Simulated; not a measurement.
## Stack of honeycomb BAs under 2H-MoSe2, shifted by two thirds of the diagonal in a perpendicular field

Wanted: the out-of-plane response of the stack of honeycomb BAs under 2H-MoSe2, shifted by two thirds of the diagonal. A positive field points along +c.

Main program and level: unnamed code; plane-wave DFT, PBE-D3(BJ), built-in PAW.

### Step 1. Starting point

The cell holds 5 atoms: 1 As, 1 B, 2 Se and 1 Mo. Cell: a = 3.355 Å, b = 3.355 Å, c = 44.181 Å, α = 90.0°, β = 90.0°, γ = 120.0°. Regions: layer 1: honeycomb BAs, 2 atoms (1 As and 1 B); layer 2: 2H-MoSe2, 3 atoms (2 Se and 1 Mo). Vacuum lies along c.

### Step 2. Relaxation

The starting cell is a guess, so the in-plane lattice and the atoms are relaxed first, with the slab cut off from its images along the normal.

input.yaml

```yaml
crystal:
  lattice:
    - [3.355, 0.0, 0.0]
    - [-1.6775, 2.9055152297, 0.0]
    - [0.0, 0.0, 44.1810636749]
  atoms:
    - { symbol: As, position: [0.6666666667, 0.3333333333, 0.4255216701] }
    - { symbol: B, position: [0.3333333333, 0.6666666667, 0.4255216701] }
    - { symbol: Se, position: [0.0, 0.0, 0.4945557708] }
    - { symbol: Mo, position: [0.6666666667, 0.3333333333, 0.5345170504] }
    - { symbol: Se, position: [0.0, 0.0, 0.5744783299] }
  periodic: [true, true, false]
kpoints:
  mp_grid: { grid: [12, 12, 1] }
hamiltonian:
  xc: pbe
  dispersion: d3bj
scf:
  occupations: { method: fermi_dirac, width: 0.05 }
  convergence: { dr2_threshold: 1.0e-09 }
relax:
  f_tol: 0.004
  max_steps: 90
  cell: {}
output:
  write_potential: true
  write_density: true
  volumetric_format: npy
```

Launch:

```console
$ dft run input.yaml --threads 2 --pin off --max-ram 4096MiB --backend cpu --events-out ev --progress --plain --runs-dir out
```

Numbers of over 12 decimals in the logs are rounded to 6 here.

Log:

```text
Warning: relax.cell: scf.convergence.dr2_threshold = 1e-9 eV is looser than the 1.81863368269e-10 eV advised for a relaxation that steers and ends on the stress (1e-10 eV for each atom of the cell: 5, times the square of relax.cell.stress_2d_tol = 0.05 N/m over 16.6 Å (the atoms' height at the walk's start and 5 Å past either face), 3.015e-2 GPa, over a crystal's default 0.05). What an SCF threshold leaves in a stress goes as its square root, and in the free energy as the threshold itself, and one threshold admits the most on a small cell: [figures from the program's tests cut] Set scf.convergence.dr2_threshold to 1.81863368269e-10 eV or tighter. [rest of the remark cut]
Engine: dft, aarch64-unknown-linux-gnu
Pseudopotentials: kind: paw
Pseudopotential: As, paw, valence charge 15, recommended cutoff 420 eV (normal), As.paw
Pseudopotential: B, paw, valence charge 3, recommended cutoff 420 eV (normal), B.paw
Pseudopotential: Se, paw, valence charge 16, recommended cutoff 420 eV (normal), Se.paw
Pseudopotential: Mo, paw, valence charge 14, recommended cutoff 420 eV (normal), Mo.paw
Functional definition: PBE
  parameter kappa = 0.804
  parameter beta = 0.066725
  exchange = pbe_x(kappa = kappa, mu = beta*pi^2/3)
  correlation = pbe_c(beta = beta)
Crystal: 5 atoms, lattice volume = 430.677 Å³
Basis set: ecut = 420 eV, 8499 PW (Γ), exchange–correlation on 48×48×600 points (8 copies of the dense FFT grid, shifted against one another)
Bands: 39, of which v1, the nominal top of the filled ones, is band 32 counted from 1 (31 counted from 0)
Symmetry: 6 space group operations
Space group: P3m1 (ITA 156), of the structure as read, at distance tolerance 7.6e-5 Å
k-points: 19 of 144 (time reversal used)
Non-local potential: As, projectors of the file, l = 0: 2, l = 1: 2, l = 2: 3, l = 3: 1
Non-local potential: B, projectors of the file, l = 0: 2, l = 1: 2, l = 2: 1
Non-local potential: Se, projectors of the file, l = 0: 2, l = 1: 2, l = 2: 3, l = 3: 1
Non-local potential: Mo, projectors of the file, l = 0: 3, l = 1: 2, l = 2: 2, l = 3: 1
PAW form: soft (Blöchl's): semilocal exchange-correlation on the pseudo side does not see the compensation charge
PAW one-centre angular grid: As, 590 points (default); XC on 64 Gauss nodes
PAW one-centre angular grid: B, 110 points (default); XC on 64 Gauss nodes
PAW one-centre angular grid: Se, 590 points (default); XC on 64 Gauss nodes
PAW one-centre angular grid: Mo, 590 points (default); XC on 64 Gauss nodes
Initial density: superposition of atomic densities (neutral atoms: chi_scale 0, normalization atom), corrected by the library's trained network
Initial wavefunctions: pseudopotential atomic-orbital guess
Functional: x = pbe(κ = 0.804, μ = 0.219515), c = pbe(β = 0.066725)
SCF iter   1: F=—  HF=-20908.876648 eV  |F-HF|=—  |Δ(HF+E_count)|=         —  Δρ=2.58e-3  dr2=1.26e-1  ethr=1.77e-3  ⟨swp⟩=15.2  Hψ=4617  notcnv=0
preconditioner: auto → Resta (q_TF=auto, 1.986 Å⁻¹)  ε∞=2.2  [insulator: Δε(μ)=0.615 eV  Ē_g=8.418 eV  σ=0.050 eV  W_gap=1.00  n_scr=26 (ndim 8)  ℏωp=9.1 eV  f_vac=0.762  D(μ)=0.00/eV (n_scr^D=0)  ε∞_Penn≈2.2  vacuum switching on, ρ_ref=5.1e-3 e/Å³]
SCF iter   2: F=—  HF=-20908.908302 eV  |F-HF|=—  |Δ(HF+E_count)|=   3.17e-2  Δρ=3.66e-3  dr2=5.63e-1  ethr=1.97e-4  ⟨swp⟩=4.2  Hψ=1575  notcnv=0  defer=29  recentre
SCF iter   3: F=—  HF=-20908.866054 eV  |F-HF|=—  |Δ(HF+E_count)|=   4.22e-2  Δρ=1.38e-3  dr2=1.78e-2  ethr=1.97e-4  ⟨swp⟩=3.4  Hψ=1183  notcnv=0  defer=29
SCF iter   4: F=—  HF=-20908.867787 eV  |F-HF|=—  |Δ(HF+E_count)|=   1.73e-3  Δρ=7.30e-4  dr2=2.71e-3  ethr=2.77e-5  ⟨swp⟩=2.3  Hψ=1074  notcnv=0  defer=29
SCF iter   5: F=—  HF=-20908.868625 eV  |F-HF|=—  |Δ(HF+E_count)|=   8.38e-4  Δρ=3.15e-4  dr2=5.06e-4  ethr=4.23e-6  ⟨swp⟩=3.0  Hψ=1007  notcnv=0  defer=29
SCF iter   6: F=—  HF=-20908.868811 eV  |F-HF|=—  |Δ(HF+E_count)|=   1.86e-4  Δρ=7.54e-5  dr2=1.38e-5  ethr=7.91e-7  ⟨swp⟩=3.1  Hψ=1142  notcnv=0  defer=29
SCF iter   7: F=—  HF=-20908.868824 eV  |F-HF|=—  |Δ(HF+E_count)|=   1.35e-5  Δρ=2.45e-5  dr2=1.79e-6  ethr=2.15e-8  ⟨swp⟩=3.1  Hψ=1541  notcnv=0  defer=29
SCF iter   8: F=—  HF=-20908.868697 eV  |F-HF|=—  |Δ(HF+E_count)|=   1.27e-4  Δρ=8.48e-6  dr2=2.89e-7  ethr=2.80e-9  ⟨swp⟩=3.2  Hψ=1198  notcnv=0  defer=29
SCF iter   9: F=—  HF=-20908.868698 eV  |F-HF|=—  |Δ(HF+E_count)|=   7.88e-7  Δρ=1.81e-6  dr2=1.23e-8  ethr=4.51e-10  ⟨swp⟩=3.2  Hψ=1203  notcnv=0  defer=29
SCF iter  10: F=—  HF=-20908.868698 eV  |F-HF|=—  |Δ(HF+E_count)|=   5.25e-8  Δρ=5.22e-7  dr2=1.17e-9  ethr=1.92e-11  ⟨swp⟩=4.1  Hψ=1666  notcnv=0  defer=29
SCF iter  11: F=-20908.868698 eV  HF=-20908.868698 eV  |F-HF|=1.87e-9  |Δ(HF+E_count)|=   1.26e-9  Δρ=1.77e-7  dr2=2.08e-10  ethr=1.56e-12  ⟨swp⟩=11.5  Hψ=5138  notcnv=0
SCF 1 converged in 11 iterations: F = -20908.868698 eV  dr2 = 2.08e-10
  greatest PAW one-centre occupation: 1.000 electrons in one spin orbital (limit 2), on the Se atom at site 2 (counted from 0), in its partial waves of l = 2
relax step   1: F+E_penalty+E_count = -20908.86869776 eV  Δ(F+E_penalty+E_count) = +0.000e0 eV  max|allowed force component| = 1.692e0 eV/Å  Δτ_max = 0.0000 Å  P = -4.950 N/m  Ω = 430.677 Å³  fix = [c, alpha, beta]  reactions: c -0.000 N/m  (11 SCF iters, accepted)
Crystal: 5 atoms, lattice volume = 427.888 Å³
Basis set: ecut = 420 eV, 8463 PW (Γ), exchange–correlation on 48×48×600 points (8 copies of the dense FFT grid, shifted against one another)
Initial density: handed on by an earlier stage of this run
Initial wavefunctions: those handed on with the density
iter 1 solved again at ethr=2.81e-4 eV; its pass at ethr=3.10e-3 eV (dr2=1.80e-1 eV) is discarded
SCF iter   1: F=—  HF=-20909.027258 eV  |F-HF|=—  |Δ(HF+E_count)|=         —  Δρ=5.28e-3  dr2=1.82e-1  ethr=2.81e-4  ⟨swp⟩=2.3  Hψ=4447  notcnv=0
preconditioner: auto → Resta (q_TF=auto, 1.988 Å⁻¹)  ε∞=2.1  [insulator: Δε(μ)=0.640 eV  Ē_g=8.833 eV  σ=0.050 eV  W_gap=1.00  n_scr=26 (ndim 8)  ℏωp=9.2 eV  f_vac=0.765  D(μ)=0.00/eV (n_scr^D=0)  ε∞_Penn≈2.1  vacuum switching on, ρ_ref=5.7e-3 e/Å³]
SCF iter   2: F=—  HF=-20909.028360 eV  |F-HF|=—  |Δ(HF+E_count)|=   1.10e-3  Δρ=4.54e-3  dr2=2.28e-1  ethr=2.81e-4  ⟨swp⟩=3.9  Hψ=1500  notcnv=0
SCF iter   3: F=—  HF=-20909.000071 eV  |F-HF|=—  |Δ(HF+E_count)|=   2.83e-2  Δρ=1.85e-3  dr2=1.55e-2  ethr=2.81e-4  ⟨swp⟩=3.1  Hψ=1251  notcnv=0  defer=22
SCF iter   4: F=—  HF=-20908.998743 eV  |F-HF|=—  |Δ(HF+E_count)|=   1.33e-3  Δρ=5.83e-4  dr2=7.24e-3  ethr=2.42e-5  ⟨swp⟩=3.1  Hψ=1229  notcnv=0  defer=23
[...]
SCF iter  10: F=—  HF=-20909.078618 eV  |F-HF|=—  |Δ(HF+E_count)|=   5.57e-8  Δρ=9.20e-7  dr2=5.78e-9  ethr=6.82e-11  ⟨swp⟩=3.6  Hψ=1566  notcnv=0  defer=29
SCF iter  11: F=-20909.078618 eV  HF=-20909.078618 eV  |F-HF|=1.31e-9  |Δ(HF+E_count)|=   2.37e-9  Δρ=2.51e-7  dr2=4.28e-10  ethr=1.56e-12  ⟨swp⟩=12.2  Hψ=5558  notcnv=0
SCF 3 converged in 11 iterations: F = -20909.078618 eV  dr2 = 4.28e-10
relax step   3: F+E_penalty+E_count = -20909.07861782 eV  Δ(F+E_penalty+E_count) = -8.055e-2 eV  max|allowed force component| = 2.325e-1 eV/Å  Δτ_max = 0.1934 Å  P = -0.881 N/m  Ω = 425.693 Å³  energy of the carried Pulay correction = +2.915e-4 eV  fix = [c, alpha, beta]  reactions: c -0.000 N/m  (11 SCF iters, accepted)
[...]
relax step   4: F+E_penalty+E_count = -20909.07989615 eV  Δ(F+E_penalty+E_count) = -1.278e-3 eV  max|allowed force component| = 1.837e-1 eV/Å  Δτ_max = 0.1949 Å  P = -0.238 N/m  Ω = 424.650 Å³  energy of the carried Pulay correction = +3.530e-4 eV  fix = [c, alpha, beta]  reactions: c -0.000 N/m  (12 SCF iters, accepted)
[...]
relax step   5: F+E_penalty+E_count = -20909.08489592 eV  Δ(F+E_penalty+E_count) = -5.000e-3 eV  max|allowed force component| = 8.516e-2 eV/Å  Δτ_max = 0.0297 Å  P = -0.071 N/m  Ω = 424.521 Å³  energy of the carried Pulay correction = +3.606e-4 eV  fix = [c, alpha, beta]  reactions: c -0.000 N/m  (10 SCF iters, accepted)
[...]
relax step   6: F+E_penalty+E_count = -20909.08827348 eV  Δ(F+E_penalty+E_count) = -3.378e-3 eV  max|allowed force component| = 9.948e-3 eV/Å  Δτ_max = 0.0575 Å  P = -0.010 N/m  Ω = 424.494 Å³  energy of the carried Pulay correction = +3.622e-4 eV  fix = [c, alpha, beta]  reactions: c -0.000 N/m  (11 SCF iters, accepted)
[...]
relax step   7: F+E_penalty+E_count = -20909.08845734 eV  Δ(F+E_penalty+E_count) = -1.839e-4 eV  max|allowed force component| = 1.802e-3 eV/Å  Δτ_max = 0.0126 Å  P = +0.001 N/m  Ω = 424.447 Å³  energy of the carried Pulay correction = +3.649e-4 eV  fix = [c, alpha, beta]  reactions: c +0.000 N/m  (9 SCF iters, accepted)
Initial wavefunctions: pseudopotential atomic-orbital guess (no wavefunctions were taken with the density)
iter 1 solved again at ethr=1.30e-6 eV; its pass at ethr=3.10e-3 eV (dr2=8.34e-4 eV) is discarded
SCF iter   1: F=—  HF=-20909.088243 eV  |F-HF|=—  |Δ(HF+E_count)|=         —  Δρ=1.02e-5  dr2=6.28e-8  ethr=1.30e-6  ⟨swp⟩=6.2  Hψ=7129  notcnv=0
eigensolver tolerance schedule: the retry pair's looser diagonalisation over-reported the residual by 13272.87 of it (diagonalisation noise at an unbounded share of the residual, at the tolerance the schedule requests for it); recorded, not acted on — ethr = c·dr2/N_el stays at c = 1.0e-1
preconditioner: auto → Resta (q_TF=auto, 1.990 Å⁻¹)  ε∞=2.1  [insulator: Δε(μ)=0.666 eV  Ē_g=8.746 eV  σ=0.050 eV  W_gap=1.00  n_scr=26 (ndim 8)  ℏωp=9.2 eV  f_vac=0.761  D(μ)=0.00/eV (n_scr^D=0)  ε∞_Penn≈2.1  vacuum switching on, ρ_ref=5.5e-3 e/Å³]
SCF iter   2: F=—  HF=-20909.088101 eV  |F-HF|=—  |Δ(HF+E_count)|=   1.41e-4  Δρ=5.62e-6  dr2=4.26e-8  ethr=9.82e-11  ⟨swp⟩=6.0  Hψ=2749  notcnv=0
SCF iter   3: F=—  HF=-20909.088101 eV  |F-HF|=—  |Δ(HF+E_count)|=   3.87e-8  Δρ=3.48e-6  dr2=7.54e-8  ethr=6.66e-11  ⟨swp⟩=2.9  Hψ=1489  notcnv=0
SCF iter   4: F=—  HF=-20909.088101 eV  |F-HF|=—  |Δ(HF+E_count)|=   2.23e-9  Δρ=1.90e-6  dr2=1.63e-8  ethr=6.66e-11  ⟨swp⟩=3.0  Hψ=1190  notcnv=0
SCF iter   5: F=—  HF=-20909.088101 eV  |F-HF|=—  |Δ(HF+E_count)|=   4.77e-9  Δρ=7.30e-7  dr2=6.45e-9  ethr=2.54e-11  ⟨swp⟩=3.0  Hψ=1063  notcnv=0
SCF iter   6: F=-20909.088101 eV  HF=-20909.088101 eV  |F-HF|=6.11e-10  |Δ(HF+E_count)|=  5.82e-11  Δρ=2.09e-7  dr2=8.71e-11  ethr=1.56e-12  ⟨swp⟩=16.6  Hψ=6592  notcnv=0
SCF 8 converged in 6 iterations: F = -20909.088101 eV  dr2 = 8.71e-11
relax step   8: F+E_penalty+E_count = -20909.08810137 eV  Δ(F+E_penalty+E_count) = +3.560e-4 eV  max|allowed force component| = 1.798e-3 eV/Å  Δτ_max = 0.0000 Å  P = -0.001 N/m  Ω = 424.447 Å³  fix = [c, alpha, beta]  reactions: c -0.000 N/m  stress off target by 1.05e-3 N/m on what of the cell is left free  SCF on the basis re-selected at this cell (its energy is not comparable with the rows above)  (6 SCF iters)
basis re-selected at this cell: Δ(F+E_penalty+E_count) = +3.560e-4 eV, ΔP = -0.002 N/m vs the last step (what re-selecting the basis moved, of the pressure what is left beyond the Pulay correction that the steps carried, after the strain that the cell walked since its last selection, with what the two solves' SCF thresholds leave and, on support functions, any second-order correction that the steps lacked; it is no m [...]
WARN: The output density's exchange-correlation potential varies sharply where the density is thin. Do not read a vacuum level from v_tot or v_xc, or from such a field of the output density. On a cell that repeats whose density bears no net charge and no dipole along the vacuum's axis use v_es (v_loc + v_h of the components); under efield.dipole_correction with no amplitude use v_es + v_field, which holds any externa [...]
SCF converged after 6 iterations
Free energy (F): -20909.088101 eV
Harris-Foulkes:  -20909.088101 eV  (|F-HF|=6.11e-10)
Internal energy: -20909.088074 eV  (E = F + TS)
E sigma→0 (E₀):  -20909.088088 eV
Entropy (-TS):   -0.000028 eV (-0.006 meV/atom)
Fermi energy:    -4.677029 eV
--- Per-component energies (eV) ---
  E_band       = -2102.632104
  E_kinetic    = 829.635469
  E_local      = -321154.541908  (includes V_loc(G=0)·N_el)
  E_nonlocal   = -1705.360663
  E_hartree    = 159974.613308
  E_xc         = -502.896029
  E_vxc        = -542.356422  (∫ρ·V_xc dr)
  E_paw        = -8939.295279  (= ΣΔE_a)
  E_vpaw       = 520.766884  (= ΣTr[D̂ρ^β])
  E_aug_tail   = -0.001131  (compensation charges beyond the density's cutoff)
  E_ewald      = 150590.339385
  E_disp       = -1.581227  (pairwise vdW)
  E_smearing   = -0.000028  (= −TS)
  E_closure    = -0.000000  (closes the sum)
  Σ components = -20909.088101   (vs F -20909.088101, Δ=0.00e0)
--- Forces (eV/Å), atoms counted from 1 ---
  atom   1  As    -0.00000000     0.00000000    -0.00158352
  atom   2  B     -0.00000000    -0.00000000    -0.00179764
  atom   3  Se    -0.00000000    -0.00000000     0.00023465
  atom   4  Mo    -0.00000000    -0.00000000     0.00155613
  atom   5  Se    -0.00000000    -0.00000000     0.00158981
  max |Σ_I F_I| component: 5.72e-7 eV/Å
--- 2D stress c σ (N/m, compression-positive) ---
       -0.001051       0.000000       0.000000
        0.000000      -0.001051      -0.000000
        0.000000      -0.000000      -0.000000
  P = ½ c Tr σ = -0.0011 N/m
--- Band table (eV; the first three rows and the last of 19) ---
  k-point 0: bands = [... 28 lower, -6.4812, -6.4509, -6.4509, -5.3558, -2.4580, -2.4580, -2.2067, -2.2067, ... 3 higher]
  k-point 1: bands = [... 28 lower, -6.7058, -6.6006, -6.1983, -5.4033, -2.7127, -2.5877, -2.3563, -2.3027, ... 3 higher]
  k-point 2: bands = [... 28 lower, -7.0793, -6.9619, -6.1674, -5.6141, -3.1334, -2.9404, -2.6802, -1.9845, ... 3 higher]
  k-point 18: bands = [... 28 lower, -8.1849, -7.3543, -5.2916, -5.0102, -4.3443, -3.8424, -2.5311, -2.2625, ... 3 higher]
  the weakly bound empty levels are not read free of the cell's end (no_gap_told)
--- Relaxed structure (7 steps of the walk, 7 accepted, 1 SCFs on fresh bases) ---
  F+E_penalty+E_count = -20909.08810137 eV   max|allowed force component| = 1.798e-3 eV/Å   (the final SCF, on the basis selected at the relaxed cell)
  cell:  # Å, volume = 424.4475 Å³
    - [3.330647, 0.0, 0]
    - [-1.665323, 2.884425, 0]
    - [0, 0, 44.1810636749]
  atoms:
    - { symbol: As, position: [0.666667, 0.333333, 0.424173] }
    - { symbol: B, position: [0.333333, 0.666667, 0.423550] }
    - { symbol: Se, position: [1.8998028902414433e-17, -8.881784196952785e-17, 0.498100] }
    - { symbol: Mo, position: [0.666667, 0.333333, 0.535629] }
    - { symbol: Se, position: [1.4240495828075645e-17, -8.881784196952785e-17, 0.573142] }
```

It took 2.3 min on 2 threads of Arm Neoverse V1, shared host; peak memory 0.78 GiB; 4.6 min of CPU time.

The steps of the relaxation:

| step | energy less that of the first step (eV) | largest force component (eV/Å) | volume (Å³) |
| --- | --- | --- | --- |
| 1 | 0.0000 | 1.6922 | 430.68 |
| 2 | -0.1294 | 1.2968 | 427.89 |
| 3 | -0.2099 | 0.2325 | 425.69 |
| 4 | -0.2112 | 0.1837 | 424.65 |
| 5 | -0.2162 | 0.0852 | 424.52 |
| 6 | -0.2196 | 0.0099 | 424.49 |
| 7 | -0.2198 | 0.0018 | 424.45 |
| 8* | -0.2194 | 0.0018 | 424.45 |

Relaxation steps marked * repeat the geometry before them on a plane-wave basis chosen anew for their cell, so energy and pressure can jump there.

The run keeps the 6 symmetry operations that it works with, so distortions that break them were not tested.

| cell as run | before | after | change |
| --- | --- | --- | --- |
| a (Å) | 3.355 | 3.331 | -0.7 % |
| b (Å) | 3.355 | 3.331 | -0.7 % |

The atoms that moved most (Å, along periodic axes as changes of fractional coordinates times the final cell, across vacuum about the mean position):

| atom | dx | dy | dz | length |
| --- | --- | --- | --- | --- |
| Se3 | 0.000 | 0.000 | 0.157 | 0.157 |
| B2 | 0.000 | 0.000 | -0.087 | 0.087 |
| As1 | 0.000 | 0.000 | -0.060 | 0.060 |
| Se5 | 0.000 | 0.000 | -0.059 | 0.059 |
| Mo4 | 0.000 | 0.000 | 0.049 | 0.049 |

The relaxed structure:

```xyz
5
Lattice="3.3306 0.0000 0.0000 -1.6653 2.8844 0.0000 0.0000 0.0000 44.1811" Properties=species:S:1:pos:R:3
As    1.6653    0.9615   18.7404
B     0.0000    1.9229   18.7129
Se    0.0000    0.0000   22.0066
Mo    1.6653    0.9615   23.6647
Se    0.0000    0.0000   25.3220
```

The lattice constant a goes from 3.355 to 3.331 Å.

[end of part 1 of 2]

[Logs are printed without paths, hosts, clocks, repeated set-up lines and the standing remarks that a program may print on its own settings, such as how far it seeks lower states.]

[Hosts, paths, dates, database ids (printed as entryN), source tags and the programs' standing remarks are cut or masked in the printed files.]

[Maps of the electrostatic potential energy from the program leave out the sawtooth potential of an applied field or a dipole correction, so their vacuum need not be flat; planar profiles and work functions include it.]
